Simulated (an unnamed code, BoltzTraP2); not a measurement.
## Band extrema and thermoelectric coefficients of SrTlI3 (invented, perovskite type)

How do electrons and holes move in SrTlI3 (invented, perovskite type)? Find the band edges, their curvature and the transport coefficients against doping.

Method: DFT PBEsol, scalar-relativistic, plane waves, PAW, in the unnamed code.

## (1) The structure

Symmetry: Pm-3m, No. 221, cubic system. The conventional cell has a = 6.760 Å, b = 6.760 Å, c = 6.760 Å, α = 90.00°, β = 90.00°, γ = 90.00°. Nearest to Tl lie 12 I at 4.78 Å. Sr has 6 I at 3.38 Å nearest. Nearest to I lie 2 Sr at 3.38 Å. Farther neighbours and most contacts between anions are not listed.

## (2) A first look on a coarse mesh

A coarse mesh with broad smearing shows cheaply whether there is a gap and how far the cell is from rest. The later settings follow from it.

Input file input.yaml:

```yaml
crystal:
  lattice:
    - [6.76, 0.0, 0.0]
    - [0.0, 6.76, 0.0]
    - [0.0, 0.0, 6.76]
  atoms:
    - { symbol: Tl, position: [0.0, 0.0, 0.0] }
    - { symbol: Sr, position: [0.5, 0.5, 0.5] }
    - { symbol: I, position: [0.5, 0.5, 0.0] }
    - { symbol: I, position: [0.5, 0.0, 0.5] }
    - { symbol: I, position: [0.0, 0.5, 0.5] }
kpoints:
  mp_grid: { grid: [4, 4, 4] }
hamiltonian:
  xc: pbesol
scf:
  occupations: { method: gaussian, width: 0.1 }
output:
  forces: true
  stress: true
  eigenvalues: true
```

On the command line:

```bash
> dft run input.yaml --threads 4 --pin off --max-ram 9216MiB --backend cpu --events-out ev --progress --plain --runs-dir out
```

Numbers of over 12 decimals in the logs are rounded to 6 here.

The log of the run:

```text
Engine: dft, x86_64-unknown-linux-gnu
Pseudopotentials: kind: paw
Pseudopotential: Tl, paw, valence charge 13, recommended cutoff 420 eV (normal), Tl.paw
Pseudopotential: Sr, paw, valence charge 10, recommended cutoff 420 eV (normal), Sr.paw
Pseudopotential: I, paw, valence charge 17, recommended cutoff 420 eV (normal), I.paw
Functional definition: PBEsol
  exchange = pbesol_x
  correlation = pbesol_c
Crystal: 5 atoms, lattice volume = 308.916 Å³
Basis set: ecut = 420 eV, 6031 PW (Γ), exchange–correlation on 96×96×96 points (8 copies of the dense FFT grid, shifted against one another)
Bands: 45, of which v1, the nominal top of the filled ones, is band 37 counted from 1 (36 counted from 0)
Symmetry: 48 space group operations
Space group: Pm-3m (ITA 221), of the structure as read, at distance tolerance 6.8e-5 Å
k-points: 10 of 64
Non-local potential: Tl, projectors of the file, l = 0: 2, l = 1: 2, l = 2: 2, l = 3: 1
Non-local potential: Sr, projectors of the file, l = 0: 3, l = 1: 2, l = 2: 2
Non-local potential: I, projectors of the file, l = 0: 2, l = 1: 2, l = 2: 2, l = 3: 2
PAW form: soft (Blöchl's): semilocal exchange-correlation on the pseudo side does not see the compensation charge
PAW frozen core: Tl, regenerated for the run's functional, and the local potential with it (the file was generated under x = pbe(κ = 0.804, μ = 0.219515), c = pbe(β = 0.066725))
PAW frozen core: Sr, regenerated for the run's functional, and the local potential with it (the file was generated under x = pbe(κ = 0.804, μ = 0.219515), c = pbe(β = 0.066725))
PAW frozen core: I, regenerated for the run's functional, and the local potential with it (the file was generated under x = pbe(κ = 0.804, μ = 0.219515), c = pbe(β = 0.066725))
PAW one-centre angular grid: Tl, 590 points (default); XC on 64 Gauss nodes
PAW one-centre angular grid: Sr, 110 points (default); XC on 64 Gauss nodes
PAW one-centre angular grid: I, 590 points (default); XC on 64 Gauss nodes
Initial density: superposition of atomic densities (neutral atoms: chi_scale 0, normalization atom), corrected by the library's trained network
Initial wavefunctions: pseudopotential atomic-orbital guess
Functional: x = pbesol(κ = 0.804, μ = 0.123457), c = pbesol(β = 0.046)
SCF iter   1: F=—  HF=-37089.590378 eV  |F-HF|=—  |Δ(HF+E_count)|=         —  Δρ=1.93e-3  dr2=2.47e-2  ethr=1.77e-3  ⟨swp⟩=13.0  Hψ=2353  notcnv=0
preconditioner: auto → Resta (q_TF=auto, 2.150 Å⁻¹)  ε∞=2.7  [insulator: Δε(μ)=2.559 eV  Ē_g=9.820 eV  σ=0.100 eV  W_gap=1.00  n_scr=56 (ndim 8)  ℏωp=12.7 eV  f_vac=0.249  D(μ)=0.00/eV (n_scr^D=0)  ε∞_Penn≈2.7]
SCF iter   2: F=—  HF=-37089.584048 eV  |F-HF|=—  |Δ(HF+E_count)|=   6.33e-3  Δρ=9.68e-4  dr2=8.36e-3  ethr=3.34e-5  ⟨swp⟩=2.1  Hψ=741  notcnv=0  defer=1
SCF iter   3: F=—  HF=-37089.581646 eV  |F-HF|=—  |Δ(HF+E_count)|=   2.40e-3  Δρ=2.89e-4  dr2=5.79e-4  ethr=1.13e-5  ⟨swp⟩=2.9  Hψ=858  notcnv=0
automatic band count: iteration 3 solves 44 bands in place of 45: the levels show a gap, and the empty bands left out lie too high to hold charge; the band table lists the bands solved (type scf.n_extra_bands for more)
SCF iter   4: F=—  HF=-37089.581637 eV  |F-HF|=—  |Δ(HF+E_count)|=   9.72e-6  Δρ=9.60e-5  dr2=6.21e-5  ethr=7.82e-7  ⟨swp⟩=2.0  Hψ=800  notcnv=0
SCF iter   5: F=—  HF=-37089.581618 eV  |F-HF|=—  |Δ(HF+E_count)|=   1.90e-5  Δρ=2.83e-5  dr2=4.76e-6  ethr=8.39e-8  ⟨swp⟩=2.0  Hψ=563  notcnv=0
SCF iter   6: F=—  HF=-37089.581627 eV  |F-HF|=—  |Δ(HF+E_count)|=   9.19e-6  Δρ=7.24e-6  dr2=2.83e-7  ethr=6.43e-9  ⟨swp⟩=2.0  Hψ=613  notcnv=0
SCF iter   7: F=-37089.581628 eV  HF=-37089.581628 eV  |F-HF|=4.61e-8  |Δ(HF+E_count)|=   8.47e-7  Δρ=2.14e-6  dr2=1.78e-8  ethr=1.35e-10  ⟨swp⟩=9.9  Hψ=2240  notcnv=0
SCF 1 converged in 7 iterations: F = -37089.581628 eV  dr2 = 1.78e-8
  greatest PAW one-centre occupation: 0.999 electrons in one spin orbital (limit 2), on the I atom at site 3 (counted from 0), in its partial waves of l = 2
SCF converged after 7 iterations
Free energy (F): -37089.581628 eV
Harris-Foulkes:  -37089.581628 eV  (|F-HF|=4.61e-8)
Internal energy: -37089.581628 eV  (E = F + TS)
E sigma→0 (E₀):  -37089.581628 eV
Fermi energy:    2.540394 eV
--- Per-component energies (eV) ---
  E_band       = -1560.529719
  E_kinetic    = 1136.041571
  E_local      = -9651.673139  (includes V_loc(G=0)·N_el)
  E_nonlocal   = 258.135918
  E_hartree    = 4472.477718
  E_xc         = -777.046935
  E_vxc        = -681.881519  (∫ρ·V_xc dr)
  E_paw        = -26871.270925  (= ΣΔE_a)
  E_vpaw       = -1566.103405  (= ΣTr[D̂ρ^β])
  E_aug_tail   = 0.000051  (compensation charges beyond the density's cutoff)
  E_ewald      = -5657.654925
  E_core_change = 1.409039  (= ΣΔE_core)
  E_smearing   = -0.000000  (= −TS)
  E_closure    = 0.000000  (closes the sum)
  Σ components = -37089.581628   (vs F -37089.581628, Δ=0.00e0)
--- Forces (eV/Å), atoms counted from 1 ---
  atom   1  Tl    -0.00000000     0.00000000    -0.00000000
  atom   2  Sr     0.00000000    -0.00000000     0.00000000
  atom   3  I     -0.00000000     0.00000000    -0.00000000
  atom   4  I     -0.00000000    -0.00000000    -0.00000000
  atom   5  I      0.00000000     0.00000000    -0.00000000
  max |Σ_I F_I| component: 5.84e-29 eV/Å
--- Stress (GPa, compression-positive) ---
       -2.076252       0.000000       0.000000
       -0.000000      -2.076252       0.000000
        0.000000       0.000000      -2.076252
  P = ⅓ Tr σ = -2.0763 GPa (-20.763 kbar)
--- Band table (eV; the first three rows and the last of 10) ---
  k-point 0: bands = [... 33 lower, 0.9652, 1.0427, 1.0427, 1.0427, 4.4774, 4.4774, 4.4774, 5.0546, ... 3 higher]
  k-point 1: bands = [... 33 lower, 0.8565, 0.9315, 1.0284, 1.0284, 4.0343, 4.3620, 4.3620, 5.5654, ... 3 higher]
  k-point 2: bands = [... 33 lower, 0.7107, 0.8987, 1.0385, 1.0385, 3.7390, 4.2620, 4.2620, 5.6104, ... 3 higher]
  k-point 9: bands = [... 33 lower, 0.2259, 1.3374, 1.3374, 1.3374, 4.4461, 4.4461, 4.4461, 6.7509, ... 3 higher]
```

The job ended after 2.6 s (4 threads of Intel Xeon 6975P-C (Granite Rapids), shared host; peak memory 0.74 GiB; 6.7 s of CPU time).

This step gave:

- free energy: -37089.5816 eV
- pressure: -2.076 GPa
- energy per atom: -7417.9163 eV
- volume per atom: 61.78 Å³
- VBM k: -0.5, -0.5, -0.5
- CBM k: 0, 0, -0.5
- gap on the ground-state mesh: 2.402 eV
- direct gap on the ground-state mesh: 2.694 eV

The cell starts stretched (-2.1 GPa), and the mesh shows a gap of 2.40 eV.

## (3) Relaxation, k-mesh 4×4×4

Band edges move by tens of meV for each per cent of volume, so cell and ions are relaxed before anything is read from the bands.

input.yaml: that of step 2 with these lines changed.

```diff
@@ -16,3 +16,3 @@
 scf:
-  occupations: { method: gaussian, width: 0.1 }
+  occupations: { method: gaussian, width: 0.02 }
 output:
@@ -21 +21,6 @@
   eigenvalues: true
+relax:
+  adjacent_minimum: "off"
+  f_tol: 0.005
+  max_steps: 80
+  cell: { stress_tol: 0.05 }
```

The log of the run:

```text
[...]
Crystal: 5 atoms, lattice volume = 308.916 Å³
Basis set: ecut = 420 eV, 6031 PW (Γ), exchange–correlation on 96×96×96 points (8 copies of the dense FFT grid, shifted against one another)
Bands: 45, of which v1, the nominal top of the filled ones, is band 37 counted from 1 (36 counted from 0)
Symmetry: 48 space group operations
[...]
k-points: 10 of 64
[...]
SCF iter   1: F=—  HF=-37089.589245 eV  |F-HF|=—  |Δ(HF+E_count)|=         —  Δρ=1.94e-3  dr2=2.48e-2  ethr=1.77e-3  ⟨swp⟩=13.0  Hψ=2365  notcnv=0  defer=1
[...]
SCF iter   7: F=-37089.581628 eV  HF=-37089.581628 eV  |F-HF|=5.73e-8  |Δ(HF+E_count)|=   1.04e-6  Δρ=1.91e-6  dr2=1.76e-8  ethr=1.35e-10  ⟨swp⟩=13.0  Hψ=2282  notcnv=0
SCF 1 converged in 7 iterations: F = -37089.581628 eV  dr2 = 1.76e-8
[...]
relax step   1: F+E_penalty+E_count = -37089.58162763 eV  Δ(F+E_penalty+E_count) = +0.000e0 eV  max|allowed force component| = 4.494e-29 eV/Å  Δτ_max = 0.0000 Å  P = -2.076 GPa  Ω = 308.916 Å³  (7 SCF iters, dr2 threshold 1.00e-7 eV, accepted)
Crystal: 5 atoms, lattice volume = 289.615 Å³
Basis set: ecut = 420 eV, 5695 PW (Γ), exchange–correlation on 96×96×96 points (8 copies of the dense FFT grid, shifted against one another)
[...]
iter 1 solved again at ethr=5.71e-5 eV; its pass at ethr=3.10e-3 eV (dr2=4.23e-2 eV) is discarded
[...]
SCF iter   6: F=-37089.814511 eV  HF=-37089.814510 eV  |F-HF|=5.39e-7  |Δ(HF+E_count)|=   5.59e-6  Δρ=6.71e-6  dr2=2.61e-7  ethr=6.76e-10  ⟨swp⟩=9.0  Hψ=2160  notcnv=0
SCF 2 converged in 6 iterations: F = -37089.814511 eV  dr2 = 2.61e-7
[...]
relax step   2: F+E_penalty+E_count = -37089.81451100 eV  Δ(F+E_penalty+E_count) = -2.329e-1 eV  max|allowed force component| = 9.298e-29 eV/Å  Δτ_max = 0.0000 Å  P = -1.738 GPa  Ω = 289.615 Å³  energy of the carried Pulay correction = +1.446e-3 eV  (6 SCF iters, dr2 threshold 5.00e-7 eV, accepted)
Crystal: 5 atoms, lattice volume = 248.458 Å³
Basis set: ecut = 420 eV, 4945 PW (Γ), exchange–correlation on 96×96×96 points (8 copies of the dense FFT grid, shifted against one another)
[...]
SCF iter   7: F=-37090.095750 eV  HF=-37090.095750 eV  |F-HF|=3.26e-7  |Δ(HF+E_count)|=   1.91e-6  Δρ=5.36e-6  dr2=1.39e-7  ethr=6.76e-10  ⟨swp⟩=12.9  Hψ=2137  notcnv=0
SCF 3 converged in 7 iterations: F = -37090.095750 eV  dr2 = 1.39e-7
relax step   3: F+E_penalty+E_count = -37090.09574996 eV  Δ(F+E_penalty+E_count) = -2.812e-1 eV  max|allowed force component| = 1.340e-29 eV/Å  Δτ_max = 0.0000 Å  P = -0.172 GPa  Ω = 248.458 Å³  energy of the carried Pulay correction = +5.143e-3 eV  (7 SCF iters, dr2 threshold 5.00e-7 eV, accepted)
[...]
relax step   4: F+E_penalty+E_count = -37090.09747443 eV  Δ(F+E_penalty+E_count) = -1.724e-3 eV  max|allowed force component| = 2.301e-29 eV/Å  Δτ_max = 0.0000 Å  P = +0.065 GPa  Ω = 244.632 Å³  energy of the carried Pulay correction = +5.539e-3 eV  (6 SCF iters, dr2 threshold 7.44e-8 eV, accepted)
[...]
relax step   5: F+E_penalty+E_count = -37090.09757021 eV  Δ(F+E_penalty+E_count) = -9.578e-5 eV  max|allowed force component| = 4.428e-29 eV/Å  Δτ_max = 0.0000 Å  P = -0.001 GPa  Ω = 245.666 Å³  energy of the carried Pulay correction = +5.431e-3 eV  (6 SCF iters, dr2 threshold 1.05e-8 eV, accepted)
Basis set: ecut = 420 eV, 4801 PW (Γ), exchange–correlation on 90×90×90 points (8 copies of the dense FFT grid, shifted against one another)
[...]
SCF iter   5: F=-37090.093702 eV  HF=-37090.093702 eV  |F-HF|=2.18e-11  |Δ(HF+E_count)|=  5.09e-10  Δρ=1.03e-7  dr2=1.68e-11  ethr=1.00e-12  ⟨swp⟩=8.4  Hψ=2317  notcnv=0
SCF 6 converged in 5 iterations: F = -37090.093702 eV  dr2 = 1.68e-11
relax step   6: F+E_penalty+E_count = -37090.09370212 eV  Δ(F+E_penalty+E_count) = +3.868e-3 eV  max|allowed force component| = 4.854e-29 eV/Å  Δτ_max = 0.0000 Å  P = -0.014 GPa  Ω = 245.666 Å³  stress off target by 1.40e-2 GPa  SCF on the basis re-selected at this cell (its energy is not comparable with the rows above)  (5 SCF iters)
basis re-selected at this cell: Δ(F+E_penalty+E_count) = +3.868e-3 eV, ΔP = -0.013 GPa vs the last step (what re-selecting the basis moved, of the pressure what is left beyond the Pulay correction that the steps carried, after the strain that the cell walked since its last selection, with what the two solves' SCF thresholds leave and, on support functions, any second-order correction that the steps lacked; it is no measure of the basis error at this ecutwfc). The dense FFT grid was sized anew with the basis: this SCF ran on 45×45×45 points, the steps before it on 48×48×48, so part of this shift can come from that change (see relax.cell in the input reference). [rest of the remark cut]
SCF converged after 5 iterations
Free energy (F): -37090.093702 eV
[...]
Internal energy: -37090.093702 eV  (E = F + TS)
E sigma→0 (E₀):  -37090.093702 eV
Fermi energy:    4.313712 eV
[...]
--- Stress (GPa, compression-positive) ---
       -0.013973       0.000000      -0.000000
        0.000000      -0.013973       0.000000
       -0.000000       0.000000      -0.013973
  P = ⅓ Tr σ = -0.0140 GPa (-0.140 kbar)
--- Band table (eV; the first three rows and the last of 10) ---
  k-point 0: bands = [... 33 lower, 2.4961, 2.7586, 2.7586, 2.7586, 6.7365, 6.7365, 6.7365, 7.1208, ... 4 higher]
  k-point 1: bands = [... 33 lower, 2.3836, 2.4331, 2.7079, 2.7079, 6.0172, 6.5098, 6.5098, 7.1692, ... 4 higher]
  k-point 2: bands = [... 33 lower, 2.2307, 2.3731, 2.7096, 2.7096, 5.5486, 6.3362, 6.3362, 7.2215, ... 4 higher]
  k-point 9: bands = [... 33 lower, 1.6392, 3.0788, 3.0788, 3.0788, 6.6888, 6.6888, 6.6888, 8.8156, ... 4 higher]
--- Relaxed structure (5 steps of the walk, 5 accepted, 1 SCFs on fresh bases) ---
  F+E_penalty+E_count = -37090.09370212 eV   max|allowed force component| = 4.854e-29 eV/Å   (the final SCF, on the basis selected at the relaxed cell)
  cell:  # Å, volume = 245.6660 Å³
    - [6.262989, 0, 0]
    - [0, 6.262989, 0]
    - [0, 0, 6.262989]
  atoms:
    - { symbol: Tl, position: [0, 0, 0] }
    - { symbol: Sr, position: [0.500000, 0.500000, 0.500000] }
    - { symbol: I, position: [0.500000, 0.500000, 0] }
    - { symbol: I, position: [0.500000, 0, 0.500000] }
    - { symbol: I, position: [0, 0.500000, 0.500000] }
```

It took 12 s on 4 threads; peak memory 0.79 GiB; 41 s of CPU time.

Relaxation path:

```
step  energy less that of the first step (eV)  largest force component (eV/Å)  pressure (GPa)  volume (Å³)
   1                                   0.0000                          0.0000           -2.08       308.92
   2                                  -0.2329                          0.0000           -1.74       289.62
   3                                  -0.5141                          0.0000           -0.17       248.46
   4                                  -0.5158                          0.0000            0.06       244.63
   5                                  -0.5159                          0.0000            0.00       245.67
  6*                                  -0.5121                          0.0000           -0.01       245.67
```

Relaxation steps marked * repeat the geometry before them on a plane-wave basis chosen anew for their cell, so energy and pressure can jump there.

The run keeps the 48 symmetry operations that it works with, so distortions that break them were not tested.

```
conventional cell, symmetrised  before  after   change
                         a (Å)   6.760  6.263   -7.4 %
                         b (Å)   6.760  6.263   -7.4 %
                         c (Å)   6.760  6.263   -7.4 %
              volume (Å³/atom)   61.78  49.13  -20.5 %
```

The relaxed structure:

```xyz
5
Lattice="6.2630 0.0000 0.0000 0.0000 6.2630 0.0000 0.0000 0.0000 6.2630" Properties=species:S:1:pos:R:3 pbc="T T T"
Tl    0.0000    0.0000    0.0000
Sr    3.1315    3.1315    3.1315
I     3.1315    3.1315    0.0000
I     3.1315    0.0000    3.1315
I     0.0000    3.1315    3.1315
```

Numbers from this step:

```
free energy                         : -37090.0937 eV
pressure                            : -0.01397 GPa
energy per atom                     : -7418.0187 eV
volume per atom                     : 49.13 Å³
gap on the ground-state mesh        : 2.470 eV
direct gap on the ground-state mesh : 2.811 eV
```

The relaxation ends with a pressure of -0.01 GPa.

## (4) Relaxing the structure, k-mesh 6×6×6

This relaxation starts from the cell in which the run before ended, with a plane-wave basis chosen for that cell.

input.yaml: that of step 3 with these lines changed.

```diff
@@ -2,5 +2,5 @@
   lattice:
-    - [6.76, 0.0, 0.0]
-    - [0.0, 6.76, 0.0]
-    - [0.0, 0.0, 6.76]
+    - [6.2629892074, 0.0, 0.0]
+    - [0.0, 6.2629892074, 0.0]
+    - [0.0, 0.0, 6.2629892074]
   atoms:
@@ -12,3 +12,3 @@
 kpoints:
-  mp_grid: { grid: [4, 4, 4] }
+  mp_grid: { grid: [6, 6, 6] }
 hamiltonian:
```

The log of the run:

```text
[...]
Crystal: 5 atoms, lattice volume = 245.666 Å³
Basis set: ecut = 420 eV, 4801 PW (Γ), exchange–correlation on 90×90×90 points (8 copies of the dense FFT grid, shifted against one another)
Bands: 45, of which v1, the nominal top of the filled ones, is band 37 counted from 1 (36 counted from 0)
Symmetry: 48 space group operations
[...]
k-points: 20 of 216
[...]
--- Relaxed structure (1 steps of the walk, 1 accepted, 1 SCFs on fresh bases) ---
[...]
cell:  # Å, volume = 245.6660 Å³
    - [6.2629892074, 0.0, 0.0]
    - [0.0, 6.2629892074, 0.0]
    - [0.0, 0.0, 6.2629892074]
  atoms:
    - { symbol: Tl, position: [0.0, 0.0, 0.0] }
    - { symbol: Sr, position: [0.5, 0.5, 0.5] }
    - { symbol: I, position: [0.5, 0.5, 0.0] }
    - { symbol: I, position: [0.5, 0.0, 0.5] }
    - { symbol: I, position: [0.0, 0.5, 0.5] }
[key lines of the parts left out:]
SCF converged after 4 iterations
Free energy (F): -37090.094435 eV
Fermi energy:    4.313591 eV
P = ⅓ Tr σ = -0.0163 GPa (-0.163 kbar)
```

The job ended after 5.5 s (4 threads; peak memory 0.76 GiB).

Little changed from the start: no atom moved by 0.005 Å and no cell edge by 0.1 %.

This step gave:

```yaml
free_energy: -37090.0944 eV
pressure: -0.01630 GPa
energy_per_atom: -7418.0189 eV
```

## (5) Tight relaxation

The runs that follow take small differences, which need a base closer to rest than an ordinary relaxation gives.

input.yaml: that of step 4 with these lines changed.

```diff
@@ -16,3 +16,3 @@
 scf:
-  occupations: { method: gaussian, width: 0.02 }
+  occupations: { method: fixed }
 output:
@@ -23,4 +23,4 @@
   adjacent_minimum: "off"
-  f_tol: 0.005
-  max_steps: 80
-  cell: { stress_tol: 0.05 }
+  f_tol: 0.001
+  max_steps: 60
+  cell: { stress_tol: 0.01 }
```

The log of the run:

```text
[...]
Crystal: 5 atoms, lattice volume = 245.666 Å³
Basis set: ecut = 420 eV, 4801 PW (Γ), exchange–correlation on 90×90×90 points (8 copies of the dense FFT grid, shifted against one another)
Bands: 45, of which v1, the nominal top of the filled ones, is band 37 counted from 1 (36 counted from 0)
Symmetry: 48 space group operations
[...]
k-points: 20 of 216
[...]
--- Relaxed structure (2 steps of the walk, 2 accepted, 1 SCFs on fresh bases) ---
[...]
cell:  # Å, volume = 245.5520 Å³
    - [6.262021, 0, 0]
    - [0, 6.262021, 0.0]
    - [0, 0.0, 6.262021]
  atoms:
    - { symbol: Tl, position: [0, 0, 0] }
    - { symbol: Sr, position: [0.5, 0.5, 0.5] }
    - { symbol: I, position: [0.5, 0.5, 0] }
    - { symbol: I, position: [0.5, 0, 0.5] }
    - { symbol: I, position: [0, 0.5, 0.5] }
[key lines of the parts left out:]
SCF converged after 7 iterations
Free energy (F): -37090.094446 eV
Fermi energy:    3.082660 eV
P = ⅓ Tr σ = -0.0091 GPa (-0.091 kbar)
```

The job ended after 10 s (4 threads; peak memory 0.75 GiB; 37 s of CPU time).

Little changed from the start: no atom moved by 0.005 Å and no cell edge by 0.1 %.

Numbers from this step:

```
pressure        : -0.009117 GPa
volume per atom : 49.11 Å³
```

(Part 1 of 4 ends here.)

[Launcher and loader lines and one remark on files are left out of these logs.]

[Logs are printed without paths, hosts, clocks, repeated set-up lines and the standing remarks that a program may print on its own settings, such as how far it seeks lower states.]

[Hosts, paths, dates, database ids (printed as entryN), source tags and the programs' standing remarks are cut or masked in the printed files.]
